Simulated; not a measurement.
# Screened interactions in OsCl2 (1T sheet), part 2 of 3

Wanted: the parameters of a Hubbard-Kanamori model for OsCl2 (1T sheet).

Non-magnetic LDA, then constrained RPA, plane waves, PAW.

So far. Step 2 (LDA bands and orbital weights): The gap is indirect, with the least direct gap 0.03 eV higher. Step 3 (Constrained RPA: Os eg, bands c1 to c2, 6×6×1 mesh …): On the Os eg shell, screening brings the on-site interaction from 9.0 eV down to U = 2.41 eV.

### Step 4. Constrained RPA: Os t2g, bands v3 to v1, 6×6×1 mesh, medium accuracy

Level of this step: constrained RPA on LDA, plane waves, PAW.

Input file input.yaml:

```yaml
crystal:
  lattice:
    - [0.0, 2.53196437, 2.53196437]
    - [2.53196437, -2.53196437, 0.0]
    - [17.38503569, 17.38503569, -17.38503569]
  atoms:
    - { symbol: Os, position: [0.0, 0.0, 0.3180797022] }
    - { symbol: Cl, position: [0.3333333333, 0.6666666667, 0.3556984376] }
    - { symbol: Cl, position: [0.6666666667, 0.3333333333, 0.2804609667] }
  periodic: [true, true, false]
kpoints:
  mp_grid: { grid: [6, 6, 1] }
hamiltonian:
  xc: lda
scf:
  occupations: { method: gaussian, width: 0.08 }
  n_extra_bands: 19
  max_iter: 150
  lower_state_search: "off"
output:
  crpa:
    kmesh: [6, 6, 1]
    target_bands: [v3, v1]
    projections: [{ species: Os, l: d, shell: 5, orbitals: [dxz, dyz, dxy] }]
  local_orbitals:
    kmesh: [12, 12, 1]
    orbitals: [{ species: Os, l: d, shell: 5, orbitals: [dxz, dyz, dxy] }]
    window: { bands: [v3, v1] }
    seedname: lo
```

On the command line:

```console
dft run input.yaml --threads 8 --pin off --max-ram 14745MiB --backend cpu --events-out ev --progress --plain --runs-dir out
```

Numbers of over 12 decimals in the logs are rounded to 6 here.

Output:

```text
[...]
Crystal: 3 atoms, lattice volume = 334.358 Å³
Basis set: ecut = 420 eV, 6455 PW (Γ)
Bands: 34, of which v1, the nominal top of the filled ones, is band 15 counted from 1 (14 counted from 0)
Symmetry: 12 space group operations
[...]
k-points: 7 of 36
[...]
SCF iter   1: F=—  HF=-13206.174442 eV  |F-HF|=—  |Δ(HF+E_count)|=         —  Δρ=5.44e-3  dr2=5.51e-2  ethr=1.77e-3  ⟨swp⟩=11.3  Hψ=1900  notcnv=0  defer=54
[...]
SCF iter   7: F=-13206.160917 eV  HF=-13206.160917 eV  |F-HF|=4.37e-8  |Δ(HF+E_count)|=   1.37e-6  Δρ=3.56e-6  dr2=3.22e-8  ethr=3.33e-10  ⟨swp⟩=23.3  Hψ=2238  notcnv=0
SCF 1 converged in 7 iterations: F = -13206.160917 eV  dr2 = 3.22e-8
[...]
cRPA screening: q 1/36
cRPA screening: q 2/36
cRPA screening: q 8/36 (q-point 3)
cRPA screening: q 14/36 (q-point 4)
cRPA screening: q 17/36 (q-point 8)
cRPA screening: q 23/36 (q-point 9)
cRPA screening: q 35/36 (q-point 15)
SCF converged after 7 iterations
Free energy (F): -13206.160917 eV
[...]
Internal energy: -13206.160917 eV  (E = F + TS)
E sigma→0 (E₀):  -13206.160917 eV
Fermi energy:    -3.941042 eV
[...]
--- Band table (eV; the first three rows and the last of 7) ---
  k-point 0: bands = [... 11 lower, -8.9081, -6.4293, -6.4293, -4.9340, -2.2737, -2.2737, -1.4780 (-1.4780°), -0.5521 (-0.5525°), ... 15 higher]
  k-point 1: bands = [... 11 lower, -8.6923, -6.1949, -5.8229, -4.6906, -3.1914, -2.5767, -0.7345 (-0.7346°), -0.0469 (-0.0482°), ... 15 higher]
  k-point 2: bands = [... 11 lower, -8.9296, -6.1613, -5.3190, -4.9359, -3.0963, -2.5992, -0.2080 (-0.2080°), 0.8232 (0.8232°), ... 15 higher]
  k-point 6: bands = [... 11 lower, -9.9659, -5.9559, -5.0435, -5.0435, -2.8518, -2.8518, 1.1639, 2.3890, ... 15 higher]
  ° read free of the cell's end (the report's vacuum.weakly_bound_levels)
[...]
χ-basis size per q: N_G = 1182..1236
[...]
Site 0, 5D, 3 of 5 d orbitals (Wannier functions 1, 2, 3; wannier90's mr 2, 3, 5):
      screened: U = 2.8532 eV, U' = 2.2486 eV, J = 0.2688 eV
      screened, to within: U = 7.9e-3 eV, U' = 7.9e-3 eV, J = 8.6e-4 eV
      bare: V = 11.1282 eV, V' = 10.2229 eV, J = 0.4095 eV
[...]
```

It took 42 s on 8 threads of Arm Neoverse V2, shared host; peak memory 2.6 GiB.

This step gave:

- U: 2.853 eV
- U prime (inter-orbital): 2.249 eV
- J: 0.2688 eV
- bare V: 11.13 eV
- bare J: 0.4095 eV
- stated bound on U: 0.007819 eV
- U over bare V: 0.2564
- electrons in the window: 6
- head of the constrained inverse dielectric matrix: 0.6010
- least eigenvalue of the projection's overlap: 0.6563
- target functions: 3
- bands in the sums: 30
- r.m.s. miss of the model bands: 2.36e-4 eV
- width of the target bands: 1.766 eV
- weight of the projected orbitals in the window: 0.8566

On the Os t2g shell, screening brings the on-site interaction from 11.1 eV down to U = 2.85 eV.

Kanamori averages over each shell's functions. Crpa shells, by row:

| site | element | shell | orbitals | U (eV) | U' (eV) | J (eV) | bare V (eV) | bare V' (eV) | bare J (eV) | bound on U (eV) |
| --- | --- | --- | --- | --- | --- | --- | --- | --- | --- | --- |
| 1 | Os | 5D | 3 | 2.853 | 2.249 | 0.2688 | 11.13 | 10.22 | 0.4095 | 0.007819 |

Density-density elements U_iijj, eV. U matrix, by row:

| orbital | Os1 dxz | Os1 dyz | Os1 dxy |
| --- | --- | --- | --- |
| Os1 dxz | 2.853 | 2.249 | 2.249 |
| Os1 dyz | 2.249 | 2.853 | 2.249 |
| Os1 dxy | 2.249 | 2.249 | 2.853 |

Exchange elements U_ijji, eV. J matrix, by row:

| orbital | Os1 dxz | Os1 dyz | Os1 dxy |
| --- | --- | --- | --- |
| Os1 dxz | - | 0.269 | 0.269 |
| Os1 dyz | 0.269 | - | 0.269 |
| Os1 dxy | 0.269 | 0.269 | - |

Projected local orbitals of the target window. Electronic bands along the path, in eV, zero at the Fermi level; # counts the bands kept:

| point | #1 | #2 | #3 |
| --- | --- | --- | --- |
| Γ | -2.49 | -2.49 | -0.99 |
| halfway | -2.22 | -1.52 | -0.75 |
| M | -2.24 | -1.50 | -1.41 |
| halfway | -1.93 | -1.38 | -1.33 |
| K | -2.01 | -1.10 | -1.10 |
| halfway | -1.89 | -1.53 | -0.91 |
| Γ | -2.49 | -2.49 | -0.99 |

The same for Kohn-Sham, solved directly:

| point | #1 | #2 | #3 |
| --- | --- | --- | --- |
| Γ | -2.49 | -2.49 | -0.99 |
| M | -2.24 | -1.50 | -1.41 |
| K | -2.01 | -1.10 | -1.10 |
| Γ | -2.49 | -2.49 | -0.99 |

The first set of electronic bands as a text plot (rows in eV):

```
   -0.8 |     ******                                  *****
   -0.8 |                                                  **
   -0.9 |   **      **                              **
   -1.0 |***                                                 ****
   -1.1 |             **                   **
   -1.1 |                             *****  **
   -1.2 |                            ***   **  *****
   -1.3 |               **          *
   -1.3 |             ****      ****              **
   -1.4 |           **    ******  *          *****
   -1.5 |         **        ******
   -1.6 |                                           **
   -1.6 |
   -1.7 |       **                             ***
   -1.8 |                                         **  ***
   -1.9 |                                    **     **
   -1.9 |     **                  ****     **         ***
   -2.0 |                       **    *****              **
   -2.1 |                                                **
   -2.2 |                      *
   -2.2 |   **  ***************                            **
   -2.3 |     **
   -2.4 | ****                                               ***
   -2.5 |***                                                 ****
         Γ                   M           K                      Γ
```

Onsite levels, by row:

| orbital | level less Fermi level (eV) |
| --- | --- |
| Os1 dxz | -1.549 |
| Os1 dyz | -1.549 |
| Os1 dxy | -1.549 |

Largest distinct elements between sites. Hoppings, by row:

| from | to | cell | distance (Å) | t (eV) |
| --- | --- | --- | --- | --- |
| Os1 dyz | Os1 dyz | 1 0 0 | 3.581 | -0.1595 |
| Os1 dxz | Os1 dxz | -2 -2 0 | 7.161 | -0.121 |
| Os1 dxz | Os1 dyz | 0 -1 0 | 3.581 | 0.1135 |
| Os1 dxz | Os1 dyz | -1 0 0 | 3.581 | 0.067 |
| Os1 dxy | Os1 dyz | -1 1 0 | 6.202 | 0.0596 |
| Os1 dyz | Os1 dyz | -1 -1 0 | 3.581 | 0.0489 |
| Os1 dxz | Os1 dxy | 0 2 0 | 7.161 | -0.012 |
| Os1 dyz | Os1 dyz | 1 -1 0 | 6.202 | -0.0103 |
| Os1 dxz | Os1 dxz | 2 3 0 | 9.474 | -0.0054 |
| Os1 dxy | Os1 dxz | 2 3 0 | 9.474 | 0.0044 |
| Os1 dxz | Os1 dyz | 0 -2 0 | 7.161 | -0.0037 |
| Os1 dxz | Os1 dxy | 3 0 0 | 10.74 | 0.0034 |

### Step 5. Constrained RPA: Os d, bands v3 to c2, 6×6×1 mesh, medium accuracy

input.yaml, the sections that differ from step 4:

```yaml
output:
  crpa:
    kmesh: [6, 6, 1]
    target_bands: [v3, c2]
    projections: [{ species: Os, l: d, shell: 5 }]
  local_orbitals:
    kmesh: [12, 12, 1]
    orbitals: [{ species: Os, l: d, shell: 5 }]
    window: { bands: [v3, c2] }
    seedname: lo
# crystal, kpoints, hamiltonian, scf: as in step 4
```

Output:

```text
[...]
Crystal: 3 atoms, lattice volume = 334.358 Å³
Basis set: ecut = 420 eV, 6455 PW (Γ)
Bands: 34, of which v1, the nominal top of the filled ones, is band 15 counted from 1 (14 counted from 0)
Symmetry: 12 space group operations
[...]
k-points: 7 of 36
[...]
SCF iter   1: F=—  HF=-13206.174442 eV  |F-HF|=—  |Δ(HF+E_count)|=         —  Δρ=5.44e-3  dr2=5.51e-2  ethr=1.77e-3  ⟨swp⟩=11.3  Hψ=1900  notcnv=0  defer=54
[...]
SCF iter   7: F=-13206.160917 eV  HF=-13206.160917 eV  |F-HF|=4.37e-8  |Δ(HF+E_count)|=   1.37e-6  Δρ=3.56e-6  dr2=3.22e-8  ethr=3.33e-10  ⟨swp⟩=23.3  Hψ=2238  notcnv=0
SCF 1 converged in 7 iterations: F = -13206.160917 eV  dr2 = 3.22e-8
[...]
cRPA screening: q 1/36
cRPA screening: q 2/36
cRPA screening: q 8/36 (q-point 3)
cRPA screening: q 14/36 (q-point 4)
cRPA screening: q 17/36 (q-point 8)
cRPA screening: q 23/36 (q-point 9)
cRPA screening: q 35/36 (q-point 15)
SCF converged after 7 iterations
Free energy (F): -13206.160917 eV
[...]
Internal energy: -13206.160917 eV  (E = F + TS)
E sigma→0 (E₀):  -13206.160917 eV
Fermi energy:    -3.941042 eV
[...]
--- Band table (eV; the first three rows and the last of 7) ---
  k-point 0: bands = [... 11 lower, -8.9081, -6.4293, -6.4293, -4.9340, -2.2737, -2.2737, -1.4780 (-1.4780°), -0.5521 (-0.5525°), ... 15 higher]
  k-point 1: bands = [... 11 lower, -8.6923, -6.1949, -5.8229, -4.6906, -3.1914, -2.5767, -0.7345 (-0.7346°), -0.0469 (-0.0482°), ... 15 higher]
  k-point 2: bands = [... 11 lower, -8.9296, -6.1613, -5.3190, -4.9359, -3.0963, -2.5992, -0.2080 (-0.2080°), 0.8232 (0.8232°), ... 15 higher]
  k-point 6: bands = [... 11 lower, -9.9659, -5.9559, -5.0435, -5.0435, -2.8518, -2.8518, 1.1639, 2.3890, ... 15 higher]
  ° read free of the cell's end (the report's vacuum.weakly_bound_levels)
[...]
χ-basis size per q: N_G = 1182..1236
[...]
Site 0, 5D, 5 of 5 d orbitals (Wannier functions 1, 2, 3, 4, 5; wannier90's mr 1, 2, 3, 4, 5):
      screened: U = 3.7970 eV, U' = 3.2047 eV, J = 0.2620 eV
      screened d-shell averages: U_bar = F0 = 3.3231 eV, J_bar = 0.3805 eV
      screened, to within: U = 1.2e-2 eV, U' = 1.2e-2 eV, J = 5.5e-4 eV
      screened d-shell averages, to within: U_bar = 1.1e-2 eV, J_bar = 7.9e-4 eV
      bare: V = 10.8792 eV, V' = 10.0175 eV, J = 0.3673 eV
      bare d-shell averages: V_bar = F0 = 10.1898 eV, J_bar = 0.5396 eV
[...]
```

Run time: 74 s. Hardware: 8 threads; peak memory 2.8 GiB.

This step gave:

| Item | Value |
| --- | --- |
| U | 3.797 eV |
| U prime (inter-orbital) | 3.205 eV |
| J | 0.2620 eV |
| bare V | 10.88 eV |
| bare J | 0.3673 eV |
| stated bound on U | 0.01172 eV |
| U over bare V | 0.3490 |
| electrons in the window | 6 |
| head of the constrained inverse dielectric matrix | 0.7033 |
| least eigenvalue of the projection's overlap | 0.5492 |
| target functions | 5 |
| bands in the sums | 34 |
| r.m.s. miss of the model bands | 7.60e-4 eV |
| width of the target bands | 4.156 eV |
| weight of the projected orbitals in the window | 0.7533 |

On the Os d shell, screening brings the on-site interaction from 10.9 eV down to U = 3.80 eV.

Kanamori averages over each shell's functions. Crpa shells, by row:

| site | element | shell | orbitals | U (eV) | U' (eV) | J (eV) | bare V (eV) | bare V' (eV) | bare J (eV) | bound on U (eV) |
| --- | --- | --- | --- | --- | --- | --- | --- | --- | --- | --- |
| 1 | Os | 5D | 5 | 3.797 | 3.205 | 0.262 | 10.88 | 10.02 | 0.3673 | 0.01172 |

Density-density elements U_iijj, eV. U matrix, by row:

| orbital | Os1 dz2 | Os1 dxz | Os1 dyz | Os1 dx2-y2 | Os1 dxy |
| --- | --- | --- | --- | --- | --- |
| Os1 dz2 | 3.494 | 3.258 | 3.258 | 2.899 | 3.055 |
| Os1 dxz | 3.258 | 3.999 | 3.335 | 3.123 | 3.335 |
| Os1 dyz | 3.258 | 3.335 | 3.999 | 3.123 | 3.335 |
| Os1 dx2-y2 | 2.899 | 3.123 | 3.123 | 3.494 | 3.326 |
| Os1 dxy | 3.055 | 3.335 | 3.335 | 3.326 | 3.999 |

Exchange elements U_ijji, eV. J matrix, by row:

| orbital | Os1 dz2 | Os1 dxz | Os1 dyz | Os1 dx2-y2 | Os1 dxy |
| --- | --- | --- | --- | --- | --- |
| Os1 dz2 | - | 0.208 | 0.208 | 0.298 | 0.285 |
| Os1 dxz | 0.208 | - | 0.307 | 0.26 | 0.307 |
| Os1 dyz | 0.208 | 0.307 | - | 0.26 | 0.307 |
| Os1 dx2-y2 | 0.298 | 0.26 | 0.26 | - | 0.182 |
| Os1 dxy | 0.285 | 0.307 | 0.307 | 0.182 | - |

Projected local orbitals of the target window. The electronic bands at the labelled points (eV, zero at the Fermi level; v1 is the highest filled band, c1 the lowest empty one):

| point | v3 | v2 | v1 | c1 | c2 |
| --- | --- | --- | --- | --- | --- |
| Γ | -2.49 | -2.49 | -0.99 | 1.67 | 1.67 |
| halfway | -2.22 | -1.52 | -0.75 | 0.56 | 1.25 |
| M | -2.24 | -1.50 | -1.41 | 1.59 | 1.61 |
| halfway | -1.93 | -1.38 | -1.33 | 1.19 | 1.42 |
| K | -2.01 | -1.10 | -1.10 | 1.09 | 1.09 |
| halfway | -1.89 | -1.53 | -0.91 | 0.79 | 0.82 |
| Γ | -2.49 | -2.49 | -0.99 | 1.67 | 1.67 |

The same for Kohn-Sham, solved directly:

| point | v3 | v2 | v1 | c1 | c2 |
| --- | --- | --- | --- | --- | --- |
| Γ | -2.49 | -2.49 | -0.99 | 1.67 | 1.67 |
| M | -2.24 | -1.50 | -1.41 | 1.59 | 1.61 |
| K | -2.01 | -1.10 | -1.10 | 1.09 | 1.09 |
| Γ | -2.49 | -2.49 | -0.99 | 1.67 | 1.67 |

The first set of electronic bands as a text plot (rows in eV):

```
    1.6 |+++++            ++++++++                           ++++
    1.4 |     ++      ++++++    +++++                      +++++
    1.2 |   ++  ++++++  ++        ++ +++   +++++++       ++
    1.1 |                           +++++++++     ++       ++
    0.9 |     ++      ++                     +++++  +++++
    0.7 |           ++                            +++++++++
    0.5 |       ++++
    0.4 |
    0.2 |
    0.0 |
   -0.2 |
   -0.3 |
   -0.5 |
   -0.7 |       ****                                  *****
   -0.8 |   ****    **                              **     **
   -1.0 |***          **                *******              ****
   -1.2 |               **           ****  **  *****
   -1.4 |           *****************        *******
   -1.5 |         **        *******                 **
   -1.7 |       **                             ***    ***
   -1.9 |     **                  ****       **   *******
   -2.1 |                      ***    *******            **
   -2.2 |   *******************                            **
   -2.4 |*****                                               ****
         Γ                   M           K                      Γ
```

[end of part 2 of 3]

[Paths, hosts, dates, memory and timing lines, banners, echoed tables and standing remarks are left out of the program output.]

[Logs are printed without paths, hosts, clocks, repeated set-up lines and the standing remarks that a program may print on its own settings, such as how far it seeks lower states.]

[Runs of the session that timed out or met a known fault of the program may be left out.]

[Hosts, paths, dates, database ids (printed as entryN), source tags and the programs' standing remarks are cut or masked in the printed files.]
